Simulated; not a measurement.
# Simulated STM of Cu(100)-c(2x2)-F, top site, part 2 of 2

Wanted: filled- and empty-state images of Cu(100)-c(2x2)-F, top site.

Plane-wave DFT, PBE-D3(BJ), built-in PAW (the session's first sound run).

So far, work function, upper face (eV): step 2 (relaxing the slab) 8.03; step 3 (band densities for the images) 8.08.

## Step 5: Varying the input

Another changed input: it repeats the earlier run that gave the images with scf.lower_state_search to off and kpoints.mp_grid.shift to [0.5, 0.5, 0.0]; its output block differs too.

The input, input.yaml:

```yaml
crystal:
  lattice:
    - [3.61, 0.0, 0.0]
    - [0.0, 3.61, 0.0]
    - [0.0, 0.0, 24.3424293761]
  atoms:
    - { symbol: Cu, position: [0.0, 0.5, 0.3491845398] }
    - { symbol: Cu, position: [0.5, 0.0, 0.3491845398] }
    - { symbol: Cu, position: [0.0, 0.0, 0.4233349039] }
    - { symbol: Cu, position: [0.5, 0.5, 0.4233349039] }
    - { symbol: Cu, position: [0.0, 0.5, 0.4963570224] }
    - { symbol: Cu, position: [0.5, 0.0, 0.4963570224] }
    - { symbol: Cu, position: [0.0, 0.0, 0.5665530051] }
    - { symbol: Cu, position: [0.5, 0.5, 0.5715089897] }
    - { symbol: F, position: [0.0, 0.0, 0.6401820133] }
kpoints:
  mp_grid: { grid: [16, 16, 1], shift: [0.5, 0.5, 0.0] }
hamiltonian:
  xc: pbe
  dispersion: d3bj
scf:
  occupations: { method: fermi_dirac, width: 0.05 }
  convergence: { dr2_threshold: 1.0e-09 }
  n_extra_bands: 20
  lower_state_search: "off"
efield:
  axis: 3
  dipole_correction: true
  ramp_position: 0.97
  ramp_width: 0.06
output:
  band_densities: [{ e_range: [-0.4, 0] }, { e_range: [0, 0.4] }]
  write_potential: true
  write_density: true
  volumetric_format: npy
basis:
  ecutwfc: "600 eV"
```

Launch:

```console
> dft run input.yaml --threads 4 --pin off --max-ram 6144MiB --backend cpu --events-out ev --progress --plain --runs-dir out
```

Elapsed: 86 s, on 4 threads of Intel Xeon Platinum 8259CL at 2.50GHz (Skylake/Cascade Lake), shared host; peak memory 2.7 GiB; 5.6 min of CPU time.

This step gave:

* energy at zero smearing: -53810.2580 eV
* work function, upper face: 8.086 eV
* work function, lower face: 4.557 eV
* dipole along the normal: -0.2542 e·Å
* decay constant at -0.4 V: 1.609 Å⁻¹
* decay constant at +0.4 V: 1.650 Å⁻¹

Tip height over the top atom over a1 and a2. Constant current at the density 7.989e-07 e/Å^3, sample bias -0.4 V.

Ten even steps from '0' (2.41 Å) to '9' (3.26 Å), each cell a mean:
```
999999888776655555667788899999
999999888776655555667788899999
999998887766555555566778889999
999888877665554445556677888899
888888776665444444456667788888
888777766554433333445566777788
777776665544332223344556667777
766666555433221112233455566666
666655544332111011123344555666
555555443321100000112334455555
555554443221100000112234445555
555554443321100000112334445555
666555544322110001122344555566
666666554433221112233445566666
777776665543322222334556667777
887777766554433333445566777778
888887776655444344455667778888
999888877665544444556677888899
999998887766555455566778889999
999999888776655555667788899999
999999888776655555667788899999
999999988776655555667788999999
```
Columns: a1 from 0 to 0.967; rows upwards: a2 from 0 to 0.967.

Tip height over the top atom over a1 and a2. Constant current at the density 3.943e-07 e/Å^3, sample bias +0.4 V.

Ten even steps from '_' (2.19 Å) to '@' (3.30 Å), each cell a mean:
```
@@@@@@@@@@@@@@%%%%####****++++++++++****####%%%%@@@@@@@@@@@@
@@@@@@@@@@@@%%%%%%####****++++++++++****####%%%%%%@@@@@@@@@@
@@@@@@@@@@@@%%%%%%####****++++++++++****####%%%%%%@@@@@@@@@@
@@@@@@@@%%%%%%%%####****++++======++++****####%%%%%%%%@@@@@@
%%%%%%%%%%%%%%####****++++==========++++****####%%%%%%%%%%%%
%%%%%%%%%%######****++++====------====++++****######%%%%%%%%
############******++++==----::::::----==++++******##########
######********++++====----::::..::::----====++++********####
********++++++++====--::::....__....::::--====++++++++******
++++++++++++====----::::..__________..::::----====++++++++++
++++++++++======----::....__________....::----======++++++++
++++++++++++====----::....__________....::----====++++++++++
********++++++====----::....______....::----====++++++******
************++++++====--::::......::::--====++++++**********
############****++++====----::::::----====++++****##########
%%%%%%%%######******++====----------====++******######%%%%%%
%%%%%%%%%%%%######****++++====--====++++****######%%%%%%%%%%
@@@@@@@@%%%%%%%%####****++++======++++****####%%%%%%%%@@@@@@
@@@@@@@@@@%%%%%%######**++++++==++++++**######%%%%%%@@@@@@@@
@@@@@@@@@@@@%%%%%%####****++++++++++****####%%%%%%@@@@@@@@@@
@@@@@@@@@@@@@@%%%%####****++++++++++****####%%%%@@@@@@@@@@@@
@@@@@@@@@@@@@@%%%%%%####****++++++****####%%%%%%@@@@@@@@@@@@
```
Columns: a1 from 0 to 0.967; rows upwards: a2 from 0 to 0.967.

```tsv
quantity	this run	earlier run	difference
work function, upper face (eV)	8.086	8.079	0.0076
work function, lower face (eV)	4.557	4.549	0.0080
dipole along the normal (e·Å)	-0.2542	-0.2543	2.5e-5
decay constant at -0.4 V (Å⁻¹)	1.609	1.616	-0.0064
corrugation at -0.4 V, setpoint from 3 Å (Å)	0.8515	0.8508	6.4e-4
decay constant at +0.4 V (Å⁻¹)	1.650	1.637	0.013
corrugation at +0.4 V, setpoint from 3 Å (Å)	1.112	0.9911	0.12
```

What moves beyond 0.01 in its unit (for the dipole 0.5 % and 5e-5 e·Å, for corrugations under 0.1 Å a tenth of their size): corrugation at +0.4 V, setpoint from 3 Å (+0.121 Å) and decay constant at +0.4 V (+0.013 Å⁻¹).

## Step 6: Outcome

```yaml
work_function: 8.08 eV
filled_states_sample_bias_minus_0p05_v_setpoint_the_mean_density_at_3_a: corrugation 1.4 Å, highest over F
filled_states_sample_bias_minus_0p05_v_setpoint_the_mean_density_at_5_a: corrugation 1.1 Å, highest over F
filled_states_sample_bias_minus_0p4_v_setpoint_the_mean_density_at_3_a: corrugation 0.85 Å, highest over F
filled_states_sample_bias_minus_0p4_v_setpoint_the_mean_density_at_5_a: corrugation 0.32 Å, highest over F
filled_states_sample_bias_minus_1p2_v_setpoint_the_mean_density_at_3_a: corrugation 0.75 Å, highest over F
filled_states_sample_bias_minus_1p2_v_setpoint_the_mean_density_at_5_a: corrugation 0.25 Å, highest over F
empty_states_sample_bias_plus_0p05_v_setpoint_the_mean_density_at_3_a: corrugation 1.0 Å, highest over F
empty_states_sample_bias_plus_0p05_v_setpoint_the_mean_density_at_5_a: corrugation 0.49 Å, highest over F
empty_states_sample_bias_plus_0p4_v_setpoint_the_mean_density_at_3_a: corrugation 0.99 Å, highest over F
empty_states_sample_bias_plus_0p4_v_setpoint_the_mean_density_at_5_a: corrugation 0.46 Å, highest over F
empty_states_sample_bias_plus_1p2_v_setpoint_the_mean_density_at_3_a: corrugation 0.57 Å, highest over F
empty_states_sample_bias_plus_1p2_v_setpoint_the_mean_density_at_5_a: corrugation 0.17 Å, highest over F
```

In words: The bright spots lie over F in the filled states and over F in the empty states, with corrugations from 0.17 to 1.4 Å. Between 3 and 5 Å the density falls as exp(−2κz) with κ from 1.47 to 1.76 Å⁻¹, so the current drops by a factor of 19 to 34 per ångström. Windows of 0.1 eV or less hold few states of the mesh, so their images are sensitive to sampling. The Tersoff-Hamann model takes an s-wave tip and leaves out forces between tip and sample. The in-plane cell was held at the value typed in, not relaxed.

[Logs are printed without paths, hosts, clocks, repeated set-up lines and the standing remarks that a program may print on its own settings, such as how far it seeks lower states.]

[Hosts, paths, dates, database ids (printed as entryN), source tags and the programs' standing remarks are cut or masked in the printed files.]
